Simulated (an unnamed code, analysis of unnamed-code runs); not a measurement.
**LiF (Fm-3m):Cr_Li (+2), core-level shifts**

Aim: core-level binding energies of the atoms next to Cr_Li in LiF (Fm-3m), against far atoms. Model: a cell of 64 host atoms with 1 Li taken out and 1 Cr put in, relaxed beforehand.

Program: the unnamed code. Level of theory: plane-wave PAW DFT, LDA+U; single point of a charged defect supercell with a full core hole on one atom. Results are calculated unless marked as measured.

## (1) The structure

The cell holds 64 atoms: 31 Li, 32 F and 1 Cr. Its edges and angles: a = 7.818 Å, b = 7.818 Å, c = 7.818 Å, α = 90.0°, β = 90.0°, γ = 90.0°. It derives from LiF (space group Fm-3m). Nearest the centre at fractional (0.500, 0.500, 0.500): Cr57 at 0.01 Å, F53 at 1.88 Å, F31 at 1.88 Å, F62 at 1.88 Å, F46 at 1.89 Å, F63 at 1.89 Å, F61 at 1.89 Å, Li19 at 2.90 Å. The cell carries charge +2.

The cell's shortest repeat is 7.8 Å.

## (2) A core hole on one atom

The cell is charged (+2), so each hole is a run of its own, at one more unit of charge.

The input, core.qp2_M3.F_a/input.yaml:

```yaml
crystal:
  lattice:
    - [7.81776848, 0.0, 0.0]
    - [0.0, 7.81776848, 0.0]
    - [0.0, 0.0, 7.81776848]
  atoms:
    - { symbol: Li, position: [0.00069007, -0.00030055, 0.00112062] }
    - { symbol: Li, position: [0.00067405, 0.24699811, 0.24842148] }
    - { symbol: Li, position: [0.24798918, -0.00024631, 0.2484336] }
    - { symbol: Li, position: [0.24797451, 0.24698252, 0.00112328] }
    - { symbol: F, position: [0.00070876, -0.00026086, 0.25267938] }
    - { symbol: F, position: [0.00070625, 0.25126398, 0.00113255] }
    - { symbol: F, position: [0.25224017, -0.00027806, 0.00116604] }
    - { symbol: F, position: [0.25362407, 0.25262066, 0.25408623] }
    - { symbol: Li, position: [0.00068019, -0.00030833, 0.50119839] }
    - { symbol: Li, position: [0.00071428, 0.24701031, 0.7538589] }
    - { symbol: Li, position: [0.2480111, -0.00030361, 0.75388357] }
    - { symbol: Li, position: [0.23737351, 0.2363356, 0.50115784] }
    - { symbol: F_a, position: [0.00073378, -0.00027729, 0.74963389] }
    - { symbol: F, position: [0.00068776, 0.25244326, 0.50116146] }
    - { symbol: F, position: [0.25342312, -0.00029533, 0.50115264] }
    - { symbol: F, position: [0.25364542, 0.25263312, 0.74821609] }
    - { symbol: Li, position: [0.00071529, 0.49973773, 0.00111743] }
    - { symbol: Li, position: [0.00072759, 0.75246531, 0.24842812] }
    - { symbol: Li, position: [0.23732598, 0.49971344, 0.23776532] }
    - { symbol: Li, position: [0.2480038, 0.75244644, 0.00114293] }
    - { symbol: F, position: [0.00071965, 0.49970949, 0.25385402] }
    - { symbol: F, position: [0.00071177, 0.74817905, 0.00114659] }
    - { symbol: F, position: [0.25344264, 0.49971324, 0.00114798] }
    - { symbol: F, position: [0.25361411, 0.74682601, 0.25406609] }
    - { symbol: Li, position: [0.00071852, 0.49972668, 0.50115077] }
    - { symbol: Li, position: [0.00068785, 0.75244398, 0.75385569] }
    - { symbol: Li, position: [0.23737484, 0.49970945, 0.76448707] }
    - { symbol: Li, position: [0.23732792, 0.76306655, 0.50116016] }
    - { symbol: F, position: [0.00072831, 0.4997111, 0.74838874] }
    - { symbol: F, position: [0.00069465, 0.7469958, 0.50116199] }
    - { symbol: F, position: [0.25959364, 0.49974222, 0.50109695] }
    - { symbol: F, position: [0.25362916, 0.74679228, 0.74824923] }
    - { symbol: Li, position: [0.50073454, -0.00028087, 0.00109545] }
    - { symbol: Li, position: [0.50070045, 0.23633938, 0.23777683] }
    - { symbol: Li, position: [0.7534414, -0.00028574, 0.24842211] }
    - { symbol: Li, position: [0.7534312, 0.24699991, 0.00110436] }
    - { symbol: F, position: [0.50071724, -0.0002695, 0.25385959] }
    - { symbol: F, position: [0.5007169, 0.25243742, 0.0011275] }
    - { symbol: F, position: [0.74918732, -0.00028192, 0.00113953] }
    - { symbol: F, position: [0.74779707, 0.25264633, 0.2540553] }
    - { symbol: Li, position: [0.50070611, -0.00027066, 0.50115768] }
    - { symbol: Li, position: [0.50071369, 0.2364278, 0.76445978] }
    - { symbol: Li, position: [0.75340834, -0.0002777, 0.75384235] }
    - { symbol: Li, position: [0.76406414, 0.23638684, 0.50112385] }
    - { symbol: F, position: [0.50069414, -0.00029483, 0.74839952] }
    - { symbol: F, position: [0.50068278, 0.25861721, 0.50115267] }
    - { symbol: F, position: [0.7479721, -0.00029081, 0.50115068] }
    - { symbol: F, position: [0.74779442, 0.25263387, 0.74822675] }
    - { symbol: Li, position: [0.50073078, 0.49971508, 0.00118325] }
    - { symbol: Li, position: [0.50071017, 0.76309603, 0.23780732] }
    - { symbol: Li, position: [0.76408653, 0.49973559, 0.23777209] }
    - { symbol: Li, position: [0.75341819, 0.75244054, 0.00113582] }
    - { symbol: F, position: [0.50070845, 0.49968318, 0.25999961] }
    - { symbol: F, position: [0.50072206, 0.74699252, 0.00115238] }
    - { symbol: F, position: [0.74797701, 0.49972236, 0.00112172] }
    - { symbol: F, position: [0.74781385, 0.74680042, 0.25405441] }
    - { symbol: Cr, position: [0.50068556, 0.49971439, 0.50109341], spin: 3.0 }
    - { symbol: Li, position: [0.50072162, 0.7630135, 0.76445577] }
    - { symbol: Li, position: [0.76404444, 0.49971518, 0.76446792] }
    - { symbol: Li, position: [0.76401124, 0.76303615, 0.50113359] }
    - { symbol: F, position: [0.50067343, 0.49973023, 0.74220623] }
    - { symbol: F, position: [0.50072567, 0.74081555, 0.50108337] }
    - { symbol: F, position: [0.74179032, 0.49972657, 0.5011329] }
    - { symbol: F, position: [0.74779238, 0.7468045, 0.74824206] }
total_charge: 3
basis:
  ecutwfc: 420
  xc_grid: 2
hamiltonian:
  xc: lda
  hubbard: { sites: [{ species: Cr, l: d, u_eff: 2.0 }] }
  pseudopotentials: { kind: paw, core_hole: { F_a: "1s" } }
kpoints:
  mp_grid: { grid: [1, 1, 1] }
magnetization:
  spin_polarized: true
  initial_magnetization: 3
  spin_locking: { lock_magnetization: hard }
scf:
  occupations: { method: fermi_dirac, width: 0.01 }
  max_iter: 60
output: {}
```

Run with:

```sh
$ dft run input.yaml --threads 4 --pin off --max-ram 7536MiB --backend cpu --events-out ev --progress --plain --runs-dir out
```

Numbers of over 12 decimals in the logs are rounded to 6 here.

Output:

```text
[... repeated set-up lines and file paths are left out, and long positions are rounded to six places ...]
Li: projections on atomic orbitals take those of the free atom 1s2 2s1, of charge +0.00 (hamiltonian.pseudopotentials.projection_atoms); the dataset's partial waves leave at most 8.9e-11 of an orbital's norm unspanned inside its sphere
F: projections on atomic orbitals take those of the free atom [He] 2s2 2p5, of charge +0.00 (hamiltonian.pseudopotentials.projection_atoms); the dataset's partial waves leave at most 1.6e-8 of an orbital's norm unspanned inside its sphere
F_a: projections on atomic orbitals take those of the free atom [1s1] 2s2 2p6, of charge +0.00 (hamiltonian.pseudopotentials.projection_atoms); the dataset's partial waves leave at most 1.9e-8 of an orbital's norm unspanned inside its sphere
Cr: projections on atomic orbitals take those of the free atom [Ne] 3s2 3p6 3d5 4s1, of charge +0.00 (hamiltonian.pseudopotentials.projection_atoms); the dataset's partial waves leave at most 7.0e-7 of an orbital's norm unspanned inside its sphere
Engine: dft, aarch64-unknown-linux-gnu
Pseudopotentials: kind: paw
Pseudopotential: Li, paw, valence charge 3, recommended cutoff 420 eV (normal), Li.paw
Pseudopotential: F, paw, valence charge 7, recommended cutoff 420 eV (normal), F.paw
Pseudopotential: F_a, paw, valence charge 8, recommended cutoff 420 eV (normal), F.paw, 1s core hole on 1 atom (core spin parallel to the valence's): core energy change +882.738952 eV an atom, in the total energy; [...]
Pseudopotential: Cr, paw, valence charge 14, recommended cutoff 420 eV (normal), Cr.paw
Several datasets of one element share the cell: F, F_a
Functional definition: SPW92
  exchange = slater_x
  correlation = pw_c
Crystal: 64 atoms, lattice volume = 477.802 Å³
Basis set: ecut = 420 eV, 9315 PW (Γ), exchange–correlation on 108×108×108 points (8 copies of the dense FFT grid, shifted against one another)
Bands: 230, of which v1, the nominal top of the filled ones, is band 165 counted from 1 (164 counted from 0)
Symmetry: 1 space group operations
Space group: P1 (ITA 1), of the structure as read, at distance tolerance 7.8e-5 Å
Magnetic group: BNS 1.1 (UNI 1), of the structure as read, at distance tolerance 7.8e-5 Å
k-points: 1
Non-local potential: Li, projectors of the file, l = 0: 3, l = 1: 2, l = 2: 1
Non-local potential: F, projectors of the file, l = 0: 2, l = 1: 2, l = 2: 1
Non-local potential: F_a, projectors of the file, l = 0: 2, l = 1: 2, l = 2: 1
Non-local potential: Cr, projectors of the file, l = 0: 3, l = 1: 2, l = 2: 3, l = 3: 1
PAW form: soft (Blöchl's): semilocal exchange-correlation on the pseudo side does not see the compensation charge
PAW frozen core: F, regenerated for the run's functional, and the local potential with it (the file was generated under x = pbe(κ = 0.804, μ = 0.219515), c = pbe(β = 0.066725))
PAW frozen core: F_a, regenerated for the run's functional, and the local potential with it (the file was generated under x = pbe(κ = 0.804, μ = 0.219515), c = pbe(β = 0.066725))
PAW frozen core: Cr, regenerated for the run's functional, and the local potential with it (the file was generated under x = pbe(κ = 0.804, μ = 0.219515), c = pbe(β = 0.066725))
PAW one-centre angular grid: Li, 110 points (default); XC on 64 Gauss nodes
PAW one-centre angular grid: F, 110 points (default); XC on 64 Gauss nodes
PAW one-centre angular grid: F_a, 110 points (default); XC on its mesh's 2523 points in the sphere
PAW one-centre angular grid: Cr, 590 points (default); XC on 64 Gauss nodes
Initial density: superposition of atomic densities (chi_scale 0.1, normalization cell, long waves kept (reshape's long-wave potential 0.41 eV rms))
Starting moments: Σ|m| = 3 μB on 1 of 64 sites
Initial wavefunctions: pseudopotential atomic-orbital guess
Functional: x = slater, c = lda
SCF iter   1: F=—  HF=-34431.688259 eV  |F-HF|=—  |Δ(HF+E_count)|=         —  Δρ=1.32e-1 (↑7.44e-2 ↓1.32e-1)  dr2=2.40e2  dr2_m=4.83e0  M=3.000 μB ∫|m|=3.444 μB  β_m=0.30  ethr=3.10e-3  ⟨swp⟩=6.0  Hψ=1856  notcnv=0  defer=30
preconditioner: auto → Resta (q_TF=auto, 2.564 Å⁻¹)  ε∞=3.0  [insulator: Δε(μ)=0.028 eV  Ē_g=19.451 eV  σ=0.010 eV  W_gap=0.59  n_scr=146 (ndim 8)  ℏωp=27.3 eV  f_vac=0.000  D(μ)=76.49/eV (n_scr^D=1236)  ε∞_Penn≈3.0]
spin=Collinear: Resta preconditioning applied to the charge; magnetization (m = ρ↑ − ρ↓) channel mixes plain (no charge-response kernel on spin).
SCF iter   2: F=—  HF=-34421.047168 eV  |F-HF|=—  |Δ(HF+E_count)|=    1.06e1  Δρ=4.47e-2 (↑4.47e-2 ↓4.01e-2)  dr2=2.85e1  dr2_m=5.21e-1  M=3.000 μB ∫|m|=3.323 μB  β_m=0.27  ethr=3.10e-3  ⟨swp⟩=4.0  Hψ=1025  notcnv=0  defer=117
SCF iter   3: F=—  HF=-34416.218573 eV  |F-HF|=—  |Δ(HF+E_count)|=    4.83e0  Δρ=2.74e-2 (↑2.54e-2 ↓2.74e-2)  dr2=1.12e1  dr2_m=3.24e-1  M=3.000 μB ∫|m|=3.360 μB  β_m=0.63  ethr=3.10e-3  ⟨swp⟩=3.5  Hψ=840  notcnv=0  defer=119
SCF iter   4: F=—  HF=-34414.465502 eV  |F-HF|=—  |Δ(HF+E_count)|=    1.75e0  Δρ=8.62e-3 (↑8.62e-3 ↓8.18e-3)  dr2=1.28e0  dr2_m=4.16e-3  M=3.000 μB ∫|m|=3.430 μB  β_m=0.71  ethr=3.10e-3  ⟨swp⟩=3.0  Hψ=870  notcnv=0  defer=122
SCF iter   5: F=—  HF=-34414.144848 eV  |F-HF|=—  |Δ(HF+E_count)|=   3.21e-1  Δρ=7.17e-3 (↑3.06e-3 ↓7.17e-3)  dr2=5.38e-1  dr2_m=3.45e-2  M=3.000 μB ∫|m|=3.446 μB  β_m=0.69  ethr=3.88e-4  ⟨swp⟩=2.5  Hψ=869  notcnv=0  defer=122
SCF iter   6: F=—  HF=-34414.080583 eV  |F-HF|=—  |Δ(HF+E_count)|=   6.43e-2  Δρ=4.60e-3 (↑1.09e-3 ↓4.60e-3)  dr2=1.91e-1  dr2_m=1.88e-2  M=3.000 μB ∫|m|=3.429 μB  β_m=0.85  ethr=1.63e-4  ⟨swp⟩=2.0  Hψ=542  notcnv=0  defer=122
SCF iter   7: F=—  HF=-34414.058112 eV  |F-HF|=—  |Δ(HF+E_count)|=   2.25e-2  Δρ=2.72e-3 (↑9.69e-4 ↓2.72e-3)  dr2=7.97e-2  dr2_m=4.94e-3  M=3.000 μB ∫|m|=3.407 μB  β_m=0.86  ethr=5.82e-5  ⟨swp⟩=2.5  Hψ=444  notcnv=0  defer=122
SCF iter   8: F=—  HF=-34414.045660 eV  |F-HF|=—  |Δ(HF+E_count)|=   1.25e-2  Δρ=1.50e-3 (↑3.51e-4 ↓1.50e-3)  dr2=2.21e-2  dr2_m=1.75e-3  M=3.000 μB ∫|m|=3.395 μB  β_m=0.78  ethr=2.42e-5  ⟨swp⟩=2.5  Hψ=543  notcnv=0  defer=122
SCF iter   9: F=—  HF=-34414.042028 eV  |F-HF|=—  |Δ(HF+E_count)|=   3.63e-3  Δρ=8.12e-4 (↑1.62e-4 ↓8.12e-4)  dr2=6.52e-3  dr2_m=5.81e-4  M=3.000 μB ∫|m|=3.389 μB  β_m=0.89  ethr=6.71e-6  ⟨swp⟩=2.0  Hψ=443  notcnv=0  defer=122
SCF iter  10: F=—  HF=-34414.040433 eV  |F-HF|=—  |Δ(HF+E_count)|=   1.60e-3  Δρ=8.72e-5 (↑7.97e-5 ↓8.72e-5)  dr2=6.76e-5  dr2_m=3.70e-7  M=3.000 μB ∫|m|=3.380 μB  β_m=0.77  ethr=1.98e-6  ⟨swp⟩=2.5  Hψ=742  notcnv=0  defer=122
SCF iter  11: F=—  HF=-34414.041535 eV  |F-HF|=—  |Δ(HF+E_count)|=   1.10e-3  Δρ=2.06e-5 (↑2.06e-5 ↓1.85e-5)  dr2=5.55e-6  dr2_m=8.44e-8  M=3.000 μB ∫|m|=3.380 μB  β_m=0.78  ethr=2.05e-8  ⟨swp⟩=2.0  Hψ=692  notcnv=0  defer=122
SCF iter  12: F=—  HF=-34414.041535 eV  |F-HF|=—  |Δ(HF+E_count)|=   6.03e-7  Δρ=8.85e-6 (↑8.85e-6 ↓6.12e-6)  dr2=7.94e-7  dr2_m=2.48e-8  M=3.000 μB ∫|m|=3.379 μB  β_m=0.86  ethr=1.69e-9  ⟨swp⟩=2.0  Hψ=632  notcnv=0  defer=122
SCF iter  13: F=—  HF=-34414.041535 eV  |F-HF|=—  |Δ(HF+E_count)|=   4.51e-8  Δρ=6.18e-6 (↑6.09e-6 ↓6.18e-6)  dr2=3.93e-7  dr2_m=2.54e-9  M=3.000 μB ∫|m|=3.380 μB  β_m=0.74  ethr=2.41e-10  ⟨swp⟩=2.0  Hψ=634  notcnv=0  defer=122
SCF iter  14: F=-34414.041535 eV  HF=-34414.041535 eV  |F-HF|=2.26e-9  |Δ(HF+E_count)|=   1.13e-7  Δρ=6.56e-7 (↑6.56e-7 ↓5.00e-7)  dr2=3.96e-9  dr2_m=2.28e-10  M=3.000 μB ∫|m|=3.380 μB  ethr=3.04e-11  ⟨swp⟩=1.0  Hψ=1063  notcnv=0
SCF 1 converged in 14 iterations: F = -34414.041535 eV  dr2 = 3.96e-9
  greatest PAW one-centre occupation: 1.000 electrons in one spin orbital (limit 2), on the Li atom at site 27 (counted from 0), in its partial waves of l = 0
SCF converged after 14 iterations
Stability checked in part: among states of this total moment the steps that led to this state did not find it unstable. No probe was made; neither looks for a lower state of another moment (fixed_total_moment; see scf.lower_state_search)
Magnetization: 3.0000 μB (166.0000 up, 163.0000 down)
Absolute magnetization: 3.3936 μB (∫|ρ↑−ρ↓|, with the PAW one-centre terms)
Spin contamination: 0.0194 ħ² per cell (⟨S²⟩ above its minimum at these occupations)
Per-site moments (μB) at R_I (Å): [(-0.000927592, 0.811002), (-3.7411422610851204e-6, 0.797486), (-3.750914673289242e-6, 0.797514), [... 61 left out ...]
Free energy (F): -34414.041535 eV
Harris-Foulkes:  -34414.041535 eV  (|F-HF|=2.26e-9)
Internal energy: -34414.041535 eV  (E = F + TS)
E sigma→0 (E₀):  -34414.041535 eV
Fermi energy:    5.362307 (↑ 5.362307, ↓ 4.845071) eV
--- Per-component energies (eV) ---
  E_band       = -3799.202195
  E_kinetic    = 7654.281580
  E_local      = -22022.217549  (includes V_loc(G=0)·N_el)
  E_nonlocal   = 1504.150282
  E_hartree    = 7843.313763
  E_xc         = -2980.218679
  E_vxc        = -3860.717850  (∫ρ·V_xc dr)
  E_hubbard    = 1.033361  (on-site DFT+U / exact-exchange correction)
  E_vhub       = -2.178935  (the Hubbard potential's part of the band-sum identity)
  E_paw        = -7672.571697  (= ΣΔE_a)
  E_vpaw       = -2759.215345  (= ΣTr[D̂ρ^β])
  E_aug_tail   = 0.067224  (compensation charges beyond the density's cutoff)
  E_ewald      = -19628.494700
  E_core_change = 886.614880  (= ΣΔE_core)
  E_smearing   = -0.000000  (= −TS)
  E_closure    = -0.000000  (closes the sum)
  E_deformation_potential = 52.079952  (in the stress; not in F)
  Σ components = -34414.041535   (vs F -34414.041535, Δ=0.00e0)
Occupation matrices written to <dir>
```

Wall time 7.7 s (4 threads of Arm Neoverse V2, shared host); peak memory 0.9 GiB.

Reading the cycles: dr2 is the Hartree energy of the density residual (eV), the measure of convergence; HF is the Harris–Foulkes estimate of the energy, which meets the free energy F at convergence.

## (3) The other atoms

The same input with the label on another atom. Differences of total energies between atoms of one element are shifts of the binding energy; the hole's own image term cancels, but its interaction with the images of the charged defect depends on where it sits, and is left in.

| atom | shell | distance (Å) | shift from the farthest atom (eV) | time |
| --- | --- | --- | --- | --- |
| F53 | 1s | 1.88 | +1.35 | 7.7 s |
| F24 | 1s | 3.34 | +0.03 | 7.6 s |
| F23 | 1s | 4.35 | +0.25 | 7.8 s |
| F22 | 1s | 5.85 | -0.00 | 8.1 s |
| F13 | 1s | 5.86 | +0.00 | 7.7 s |

## (4) Outcome

```json
{
 "shift of F 1s on F53, 1.9 Å from the centre": "+1.35 eV",
 "shift of F 1s on F23, 4.3 Å from the centre": "+0.25 eV",
 "shift of F 1s on F24, 3.3 Å from the centre": "+0.03 eV",
 "shift of F 1s on F22, 5.8 Å from the centre": "-0.00 eV"
}
```

What this shows: The largest shift is +1.35 eV, on F53: a higher binding energy, as for an atom that has lost valence charge or screens less. Total-energy differences hold the final-state screening. The far atom is only some ångströms off, so it stands for the bulk roughly; holes see their images. Limits: sampling at the zone centre alone can move energies of charged and open-shell states by tenths of an eV or more in cells of this size; the images are only 7.8 Å apart; the impurity's levels and spin depend on the U chosen (Cr d 2.0 eV).

[Logs are printed without paths, hosts, clocks, repeated set-up lines and the standing remarks that a program may print on its own settings, such as how far it seeks lower states.]

[Hosts, paths, dates, database ids (printed as entryN), source tags and the programs' standing remarks are cut or masked in the printed files.]

[For some hosts the program warned that the k-mesh of the response run may be too coarse for force constants and the static dielectric constant; such warnings are not shown here.]
